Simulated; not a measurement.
Records of electronic-structure calculations.

```json
{"subject": "TiAsPRh, from a guessed structure to a relaxed one", "lattice_ang": [[1.805, 1.0421, 7.104], [-1.805, 1.0421, 7.104], [0.0, -2.0842, 7.104]], "atoms": [["Rh", 0.0094, 0.0094, 0.0094], ["As", 0.6228, 0.6228, 0.6228], ["Ti", 0.5035, 0.5035, 0.5035], ["P", 0.118, 0.118, 0.118]], "method": "DFT, r2SCAN, plane-wave PAW, files of the set soft_1, scalar-relativistic, no spin, cell and ions relaxed at zero pressure; PAW set soft_1 (and 1 further level or step)", "program": "unnamed code", "settings_of_one_run": "cutoff 500 eV, 8×8×8 k-mesh, Fermi-Dirac occupations, smearing width 0.05 eV, PAW set soft 1", "cost": "2 runs, 3.5 min in all on 4 threads of Arm Neoverse V1, shared host (the runs of this entry)", "notes": "Bands cross the Fermi level, so it is a metal or semimetal at this level. The electron count is odd, which forces that without spin polarisation or a larger cell. The runs have no spin, and magnetism wasn’t tested.", "results": {"space_group_relaxed": "R3m", "conventional_cell": "a = 3.610, b = 3.610, c = 21.312 Å; α = 90.0°, β = 90.0°, γ = 120.0°", "volume_per_atom": "20.04 Å³ (guess 20.40)"}}
```

[Logs are printed without paths, hosts, clocks, repeated set-up lines and the standing remarks that a program may print on its own settings, such as how far it seeks lower states.]

[Hosts, paths, dates, database ids (printed as entryN), source tags and the programs' standing remarks are cut or masked in the printed files.]
